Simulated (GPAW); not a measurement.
## Se K ELNES/XANES of SnSe (Fm-3m) from DFT

Aim: the near-edge shape at the Se K edge of SnSe (Fm-3m), and what the core hole does to it.

Calculated with GPAW 26.7.0; X-ray absorption from dipole matrix elements to empty bands, plane-wave PAW LDA.

### 1. Set-up

It takes space group Fm-3m (No. 225, cubic). Conventional cell: a = 6.020 Å, b = 6.020 Å, c = 6.020 Å, α = 90.00°, β = 90.00°, γ = 90.00°. Nearest to Sn lie 6 Se at 3.01 Å. Se has 6 Sn at 3.01 Å nearest. Farther neighbours and most contacts between anions are not listed.

### 2. The field without a hole

The ground state comes first: it tells whether the system has a gap, which decides how the excited electron is treated.

File scf.py:

```python
import numpy as np
from ase import Atoms
from ase.parallel import parprint, paropen
from gpaw import GPAW, PW, FermiDirac, Mixer, MixerDif, setup_paths
from gpaw.test import gen
setup_paths.insert(0, '.')
gen('Se', name='nch1s', xcname='LDA', corehole=(1, 0, 0), write_xml=True)
from gpaw.mpi import world
world.barrier()

atoms = Atoms('SnSe',
    cell=[[0, 3.01, 3.01],
     [3.01, 0, 3.01],
     [3.01, 3.01, 0]],
    scaled_positions=[[0, 0, 0],
     [0.5, 0.5, 0.5]],
    pbc=True)
atoms.calc = calc = GPAW(legacy_gpaw=True, mode=PW(430, force_complex_dtype=True), xc='LDA', setups={1: 'nch1s'},
    kpts={'size': (7, 7, 7), 'gamma': True}, occupations=FermiDirac(0.05),
    charge=0, mixer=Mixer(0.1, 5, 50), maxiter=150,
    convergence={'density': 0.0001, 'eigenstates': 1e-6}, txt='scf.txt')
energy = atoms.get_potential_energy() + calc.get_reference_energy()
ef = calc.get_fermi_level()
out = dict(energy=energy, fermi=ef, forces=atoms.get_forces().tolist())
parprint(f'all-electron energy {energy:.4f} eV, Fermi level {ef:.4f} eV')
ev = np.array([[calc.get_eigenvalues(k, s) for k in range(len(calc.get_ibz_k_points()))] for s in range(calc.get_number_of_spins())])
out['homo'], out['lumo'], out['counts'] = ev[ev < ef].max(), ev[ev > ef].min(), sorted(set((ev < ef).sum((0, 2)).tolist()))
out['filled'] = (ev[:, 0] < ef).sum(1).tolist()
import json
with paropen('out.json', 'w') as f:
    json.dump(out, f)
```

The run is started by

```sh
> OMP_NUM_THREADS=1 mpirun -n 4 gpaw python scf.py
```

Numbers of over 12 decimals in the logs are rounded to 6 here.

Log:

```text
Input parameters:
  convergence: {density: 0.0001,
                eigenstates: 1e-06}
  kpts: {gamma: True,
         size: (7, 7, 7)}
  maxiter: 150
  mixer: {backend: pulay,
          beta: 0.1,
          method: separate,
          nmaxold: 5,
          weight: 50}
  mode: {ecut: 430.0,
         force_complex_dtype: True,
         name: pw}
  occupations: {fixmagmom: False,
                name: fermi-dirac,
                width: 0.05}
  setups: {1: nch1s}

Initialize ...

[... PAW data sets ...]

Reference energy: -233882.760446  # eV

Spin-paired calculation

[... convergence settings ...]
Symmetries present (total): 48
  [... symmetry matrices ...]

343 k-points: 7 x 7 x 7 Monkhorst-Pack grid
20 k-points in the irreducible part of the Brillouin zone
       k-points in crystal coordinates                weights
   0:     0.00000000    0.00000000    0.00000000          1/343
   1:     0.14285714    0.14285714    0.00000000          6/343
   2:     0.14285714    0.14285714    0.14285714          8/343
   3:     0.28571429    0.14285714    0.14285714         12/343
   4:     0.28571429    0.28571429    0.00000000          6/343
   5:     0.28571429    0.28571429    0.14285714         24/343
   6:     0.28571429    0.28571429    0.28571429          8/343
   7:     0.42857143   -0.28571429   -0.28571429         12/343
   8:     0.42857143    0.28571429   -0.42857143         48/343
   9:     0.42857143    0.28571429   -0.28571429         24/343
          ...
  19:     0.42857143    0.42857143    0.42857143          8/343

Wave functions: Plane wave expansion
  Cutoff energy: 430.000 eV
  Number of coefficients (min, max): 1067, 1117
  Pulay-stress correction: 0.000000 eV/Ang^3 (de/decut=0.000000)
  Using FFTW library
  Wavefunction extrapolation:
    Improved wavefunction reuse through dual PAW basis

Occupation numbers: Fermi-Dirac:
  width: 0.0500  # eV

Eigensolver
   Davidson(niter=2)

Densities:
  Coarse grid: 21*21*21 grid
  Fine grid: 42*42*42 grid
  Total Charge: 0.000000

Density mixing:
  Method: separate
  Backend: pulay
  Linear mixing parameter: 0.1
  old densities: 5
  Width of damping distribution: 1.1
  Damping of long wavelength oscillations: 50

[... Hamiltonian set-up ...]
Number of atoms: 2
Number of atomic orbitals: 13
Number of bands in calculation: 13
Number of valence electrons: 20
Bands to converge: occupied

... initialized

Initializing position-dependent things.

Density initialized from atomic densities
Creating initial wave functions:
  13 bands from LCAO basis set

                Se

       Sn

Atomic positions and initial magnetic moments

Positions:
   0 Sn     0.000000    0.000000    0.000000    ( 0.0000,  0.0000,  0.0000)
   1 Se     3.010000    3.010000    3.010000    ( 0.0000,  0.0000,  0.0000)

Unit cell:
           periodic     x           y           z      points  spacing
  1. axis:    yes    0.000000    3.010000    3.010000    21     0.1655
  2. axis:    yes    3.010000    0.000000    3.010000    21     0.1655
  3. axis:    yes    3.010000    3.010000    0.000000    21     0.1655

  Lengths:   4.256783   4.256783   4.256783
  Angles:   60.000000  60.000000  60.000000

Effective grid spacing dv^(1/3) = 0.1806

iter:   1    -9.784959
iter:   2    -9.719862   -1.51  -1.32
iter:   3    -9.636453   -2.13  -1.43
iter:   4    -9.634990   -2.64  -1.75
iter:   5    -9.630654c  -3.75  -2.04
iter:   6    -9.630710c  -4.87  -2.93
iter:   7    -9.630665c  -5.29  -3.12
iter:   8    -9.630665c  -5.68  -3.64
iter:   9    -9.630663c  -6.50c -4.05c

Converged after 9 iterations.

Dipole moment: (0.000000, -0.000000, -0.000000) |e|*Ang

Energy contributions relative to reference atoms: (reference = -233882.760446)

Kinetic:         +9.598515
Potential:      -10.417677
External:        +0.000000
XC:              -8.811967
Entropy (-ST):   -0.000082
Local:           +0.000507
SIC:             +0.000000
--------------------------
Free energy:     -9.630704
Extrapolated:    -9.630663

Showing only first 2 kpts
 Kpt  Band  Eigenvalues  Occupancy
  0     8      3.56612    2.00000
  0     9      3.56612    2.00000
  0    10      9.94284    0.00000
  0    11      9.94284    0.00000

  1     8      3.24033    2.00000
  1     9      4.71526    2.00000
  1    10      7.59837    0.00000
  1    11      9.85559    0.00000

Fermi level: 5.95636

Gap: 0.729 eV
Transition (v -> c):
  (s=0, k=12, n=9, [0.43, 0.29, 0.29]) -> (s=0, k=12, n=10, [0.43, 0.29, 0.29])
No difference between direct/indirect transitions

Forces in eV/Ang:
  0 Sn   -0.00000    0.00000   -0.00000
  1 Se   -0.00000   -0.00000   -0.00000
Scalar-relativistic atomic LDA calculation for Se (Selenium, Z=34)
Core hole in 1s state (1s occupation: 2.0)
600 radial gridpoints.
|------------------------------------------------|
|------------------------------------------------|
[... the atom generator's iteration count ...]

Energy contributions:
-------------------------
Kinetic:    +2473.673807
XC:           -84.568572
Potential:  -4815.191637
-------------------------
Total:      -2426.086403

state      eigenvalue         ekin         rmax
-----------------------------------------------
1s^2.0 :  -458.454063   585.610500        0.029
2s^2.0 :   -58.944272   113.958427        0.165
2p^6.0 :   -51.926385   111.024402        0.132
3s^2.0 :    -7.811225    26.858720        0.503
3p^6.0 :    -5.612216    24.321149        0.500
3d^10.0:    -1.962010    19.216000        0.451
4s^2.0 :    -0.642093     3.714776        1.502
4p^4.0 :    -0.244602     2.288913        1.798
-----------------------------------------------
(units: Bohr and Hartree)

Generating PAW setup
Kinetic energy of the core from tauc = 2487.595922257786
Cutoffs:
rc(s)=1.600
rc(p)=1.900
rc(d)=1.600
rc(vbar)=1.440
rc(comp)=1.600
rc(nct)=1.900

Kinetic energy of the core states: 2457.088603
Charge: 0.0
Core electrons: 28.0
Valence electrons: 6.0
Pseudo-core charge: 1.089569
Shape function alpha=3.906
Pseudo-electron charge 7.390631
state    eigenvalue         norm
--------------------------------
4s(2) :    -0.642093     1.095786
*s    :     0.357907
4p(4) :    -0.244602     1.027373
*p    :     0.755398
*d    :     0.000000
--------------------------------

Diagonalizing with gridspacing h=0.050

state   all-electron     PAW
-------------------------------
4s:      -0.642093    -0.642657
4p:      -0.244602    -0.244988
*d:                    0.040490
*f:                    0.073581
-------------------------------
all-electron energy -233892.3911 eV, Fermi level 5.9564 eV
```

Run time: 3.8 s. Hardware: 4 MPI ranks of Intel Xeon Platinum 8488C (Sapphire Rapids), shared host; peak memory 0.17 GiB.

The mesh shows a gap of 0.73 eV, so the hole is first treated in a charged cell, without the excited electron.

### 3. Spectrum without a core hole, Se atom 2

This cheap baseline ignores the attraction of the hole: it shows the absorber's empty states as they are in the ground state. The data set with a hole of occupation 0 only carries the core orbital.

The absorber has 6 Sn at 3.01 Å (octahedral, site symmetry m-3m).

File xas.py:

```python
import numpy as np
from ase import Atoms
from ase.parallel import parprint, paropen
from gpaw import GPAW, PW, FermiDirac, Mixer, MixerDif, setup_paths
from gpaw.test import gen
setup_paths.insert(0, '.')
gen('Se', name='nch1s', xcname='LDA', corehole=(1, 0, 0), write_xml=True)
from gpaw.mpi import world
world.barrier()

atoms = Atoms('SnSe',
    cell=[[0, 3.01, 3.01],
     [3.01, 0, 3.01],
     [3.01, 3.01, 0]],
    scaled_positions=[[0, 0, 0],
     [0.5, 0.5, 0.5]],
    pbc=True)
atoms.calc = calc = GPAW(legacy_gpaw=True, mode=PW(430, force_complex_dtype=True), xc='LDA', setups={1: 'nch1s'},
    kpts={'size': (7, 7, 7), 'gamma': True}, occupations=FermiDirac(0.02),
    charge=0, mixer=Mixer(0.1, 5, 50), maxiter=150,
    convergence={'density': 0.0001, 'eigenstates': 1e-6}, txt='scf.txt')
energy = atoms.get_potential_energy() + calc.get_reference_energy()
ef = calc.get_fermi_level()
out = dict(energy=energy, fermi=ef, forces=atoms.get_forces().tolist())
parprint(f'all-electron energy {energy:.4f} eV, Fermi level {ef:.4f} eV')
ev = np.array([[calc.get_eigenvalues(k, s) for k in range(len(calc.get_ibz_k_points()))] for s in range(calc.get_number_of_spins())])
out['homo'], out['lumo'], out['counts'] = ev[ev < ef].max(), ev[ev > ef].min(), sorted(set((ev < ef).sum((0, 2)).tolist()))
out['filled'] = (ev[:, 0] < ef).sum(1).tolist()

from ase.units import Ha
from gpaw.xas import dipole_matrix_elements
nb = int(calc.get_number_of_electrons() / 2) + 36
top = nb
nscf = calc.fixed_density(kpts={'size': (6, 6, 6), 'gamma': True},
    convergence={'eigenstates': 1.0}, txt='nscf.txt')
nscf.diagonalize_full_hamiltonian(nbands=nb)
cell = atoms.cell.array
ops = [cell.T @ U.T @ np.linalg.inv(cell.T) for U in nscf.wfs.kd.symmetry.op_scc]
filled = [10]  # bands filled in the ground state, by spin
E = np.arange(-25, 34, 0.1)
fwhm = np.interp(E, [4, 25], [2.33, 3.5])
Y, X, zero, highest = 0, 0, 1e9, 1e9
for spin in range(nscf.get_number_of_spins()):
    wfs = nscf.wfs
    mine = wfs.bd.get_slice()  # this rank's bands
    A = dipole_matrix_elements(wfs.setups[1])
    eps = np.zeros((wfs.kd.nibzkpts, nb))
    d = np.zeros((3, A.shape[1], wfs.kd.nibzkpts, nb), complex)
    for kpt in wfs.kpt_u:
        if kpt.s == spin and 1 in kpt.P_ani:
            eps[kpt.k, mine] = kpt.eps_n * Ha
            d[:, :, kpt.k, mine] = (kpt.weight * wfs.nspins / 2) ** 0.5 * np.inner(A, kpt.P_ani[1])
    world.sum(eps)
    world.sum(d)
    T = np.einsum('amkn,bmkn->abkn', d, d.conj()).real
    T = sum(np.einsum('ai,ijkn,bj->abkn', R, T, R) for R in ops) / len(ops)
    empty = np.ones_like(eps, bool) & (np.arange(nb) >= filled[spin])
    zero, highest = min(zero, eps[empty].min()), min(highest, eps[:, top - 1].min())
    lines = [(eps, T, empty)] if spin == 0 else lines + [(eps, T, empty)]
for eps, T, empty in lines:
    f = np.einsum('aakn->akn', T).reshape(3, -1)
    x = eps.ravel() - zero
    w = np.interp(x, E, fwhm) / 2.35482
    g = np.exp(-0.5 * ((E[:, None] - x) / w) ** 2) / (w * (2 * np.pi) ** 0.5)
    Y = Y + (f * empty.ravel()) @ g.T
    X = X + (f * ~empty.ravel()) @ g.T
out.update(E=E.round(2).tolist(), xas=Y.tolist(), xes=X.tolist(), zero=zero, valid=highest - zero, nk=len(eps), nb=nb)
for i in range(0, len(E), 10):
    parprint(f'{E[i]:7.2f}', *(f'{v:10.3e}' for v in Y[:, i]))
import json
with paropen('out.json', 'w') as f:
    json.dump(out, f)
```

The run is started by

```sh
> OMP_NUM_THREADS=1 mpirun -n 4 gpaw python xas.py
```

Log:

```text
Input parameters:
  convergence: {density: 0.0001,
                eigenstates: 1e-06}
  kpts: {gamma: True,
         size: (7, 7, 7)}
  maxiter: 150
  mixer: {backend: pulay,
          beta: 0.1,
          method: separate,
          nmaxold: 5,
          weight: 50}
  mode: {ecut: 430.0,
         force_complex_dtype: True,
         name: pw}
  occupations: {fixmagmom: False,
                name: fermi-dirac,
[...]
*p    :     0.755398
*d    :     0.000000
--------------------------------

Diagonalizing with gridspacing h=0.050

state   all-electron     PAW
-------------------------------
4s:      -0.642093    -0.642657
4p:      -0.244602    -0.244988
*d:                    0.040490
*f:                    0.073581
-------------------------------
all-electron energy -233892.3911 eV, Fermi level 5.9561 eV
[...]
32.00  6.778e-08  6.778e-08  6.778e-08
  33.00  6.654e-08  6.654e-08  6.654e-08
[key lines of the parts left out:]
Converged after 9 iterations.
Dipole moment: (0.000000, 0.000000, 0.000000) |e|*Ang
Free energy:     -9.630694
Fermi level: 5.95614
```

The job ended after 12 s (4 MPI ranks; peak memory 0.33 GiB; 48 s of CPU time).

The Se K spectrum, Se atom 2, no core hole (energy from the lowest empty level; intensity scaled to a mean of 1 over the first 20 eV):

```csv
E (eV),intensity
-2.00,0.02
-1.25,0.08
-0.50,0.27
0.25,0.57
1.00,0.95
1.75,1.45
2.50,2.11
3.25,2.58
4.00,2.40
4.75,1.71
5.50,0.98
6.25,0.48
7.00,0.28
7.75,0.27
8.50,0.35
9.25,0.46
10.00,0.57
10.75,0.69
11.50,0.77
12.25,0.84
13.00,0.94
13.75,0.98
14.50,0.89
15.25,0.75
16.00,0.72
16.75,0.83
17.50,1.00
18.25,1.10
19.00,1.12
19.75,1.08
20.50,1.04
21.25,1.02
22.00,1.01
22.75,0.99
23.50,0.96
24.25,0.92
25.00,0.89
25.75,0.87
26.50,0.87
27.25,0.90
28.00,0.94
28.75,0.95
29.50,0.90
30.25,0.80
31.00,0.71
31.75,0.65
```

Main maxima below 30 eV (height): 3.4 eV (2.60), 13.6 eV (0.98), 18.8 eV (1.12) and 28.6 eV (0.95). A K edge sees empty p states on the absorber.

The same matrix elements for filled bands give the Se K emission of Se atom 2 (ground-state approximation; energy from the lowest empty level, largest value 1):

```
E (eV)  emission
-24.00      0.00
-23.25      0.00
-22.50      0.00
-21.75      0.00
-21.00      0.00
-20.25      0.00
-19.50      0.00
-18.75      0.00
-18.00      0.00
-17.25      0.00
-16.50      0.00
-15.75      0.00
-15.00      0.00
-14.25      0.00
-13.50      0.00
-12.75      0.00
-12.00      0.00
-11.25      0.00
-10.50      0.00
 -9.75      0.02
 -9.00      0.05
 -8.25      0.09
 -7.50      0.11
 -6.75      0.12
 -6.00      0.19
 -5.25      0.39
 -4.50      0.66
 -3.75      0.91
 -3.00      1.00
 -2.25      0.89
 -1.50      0.64
 -0.75      0.35
  0.00      0.14
  0.75      0.04
  1.50      0.01
  2.25      0.00
  3.00      0.00
```

Emission maxima: -3.0 eV (1.00).

### 4. Supercell without a hole, the energy reference

The photon energy needs a difference of total energies, so the cell and mesh of the coming hole run are first run without a hole.

scf.py: that of step 2 with these lines changed.

```diff
@@ -10,11 +10,17 @@
 
-atoms = Atoms('SnSe',
-    cell=[[0, 3.01, 3.01],
-     [3.01, 0, 3.01],
-     [3.01, 3.01, 0]],
+atoms = Atoms('Sn4Se4',
+    cell=[[0, -6.02, 0],
+     [-6.02, 0, 0],
+     [0, 0, -6.02]],
     scaled_positions=[[0, 0, 0],
-     [0.5, 0.5, 0.5]],
+     [0.5, 0, 0.5],
+     [0, 0.5, 0.5],
+     [0.5, 0.5, 0],
+     [0.5, 0.5, 0.5],
+     [0, 0.5, 0],
+     [0.5, 0, 0],
+     [0, 0, 0.5]],
     pbc=True)
-atoms.calc = calc = GPAW(legacy_gpaw=True, mode=PW(430, force_complex_dtype=True), xc='LDA', setups={1: 'nch1s'},
-    kpts={'size': (7, 7, 7), 'gamma': True}, occupations=FermiDirac(0.05),
+atoms.calc = calc = GPAW(legacy_gpaw=True, mode=PW(430, force_complex_dtype=True), xc='LDA', setups={4: 'nch1s'},
+    kpts={'size': (3, 3, 3), 'gamma': True}, occupations=FermiDirac(0.02),
     charge=0, mixer=Mixer(0.1, 5, 50), maxiter=150,
```

The run is started by

```sh
> OMP_NUM_THREADS=1 mpirun -n 4 gpaw python scf.py
```

Log:

```text
Input parameters:
  convergence: {density: 0.0001,
                eigenstates: 1e-06}
  kpts: {gamma: True,
         size: (3, 3, 3)}
  maxiter: 150
  mixer: {backend: pulay,
          beta: 0.1,
          method: separate,
          nmaxold: 5,
          weight: 50}
  mode: {ecut: 430.0,
         force_complex_dtype: True,
         name: pw}
  occupations: {fixmagmom: False,
                name: fermi-dirac,
[...]
4s(2) :    -0.642093     1.095786
*s    :     0.357907
4p(4) :    -0.244602     1.027373
*p    :     0.755398
*d    :     0.000000
--------------------------------

Diagonalizing with gridspacing h=0.050

state   all-electron     PAW
-------------------------------
4s:      -0.642093    -0.642657
4p:      -0.244602    -0.244988
*d:                    0.040490
*f:                    0.073581
-------------------------------
all-electron energy -935570.0835 eV, Fermi level 6.0122 eV
[key lines of the parts left out:]
Converged after 9 iterations.
Dipole moment: (0.000000, 0.000000, 0.000000) |e|*Ang
Free energy:    -39.041686
Fermi level: 6.01225
```

Run time: 6.4 s. Hardware: 4 MPI ranks; peak memory 0.23 GiB.

Reference energy: -935570.083 eV with the cores included.

(Part 1 of 2 ends here.)

[Banner, clock and machine lines of the logs are left out without a mark of their own.]

[Logs are printed without paths, hosts, clocks, repeated set-up lines and the standing remarks that a program may print on its own settings, such as how far it seeks lower states.]

[Hosts, paths, dates, database ids (printed as entryN), source tags and the programs' standing remarks are cut or masked in the printed files.]

[Lists of maxima count a maximum above −3 eV only where it reaches 4 % of the highest in the window and stands out from its surroundings by 2 % of it (1.5 % where it reaches 55 %); shoulders and weaker maxima are passed over, and of the rest the first, up to two pre-edge ones and the few strongest are named.]
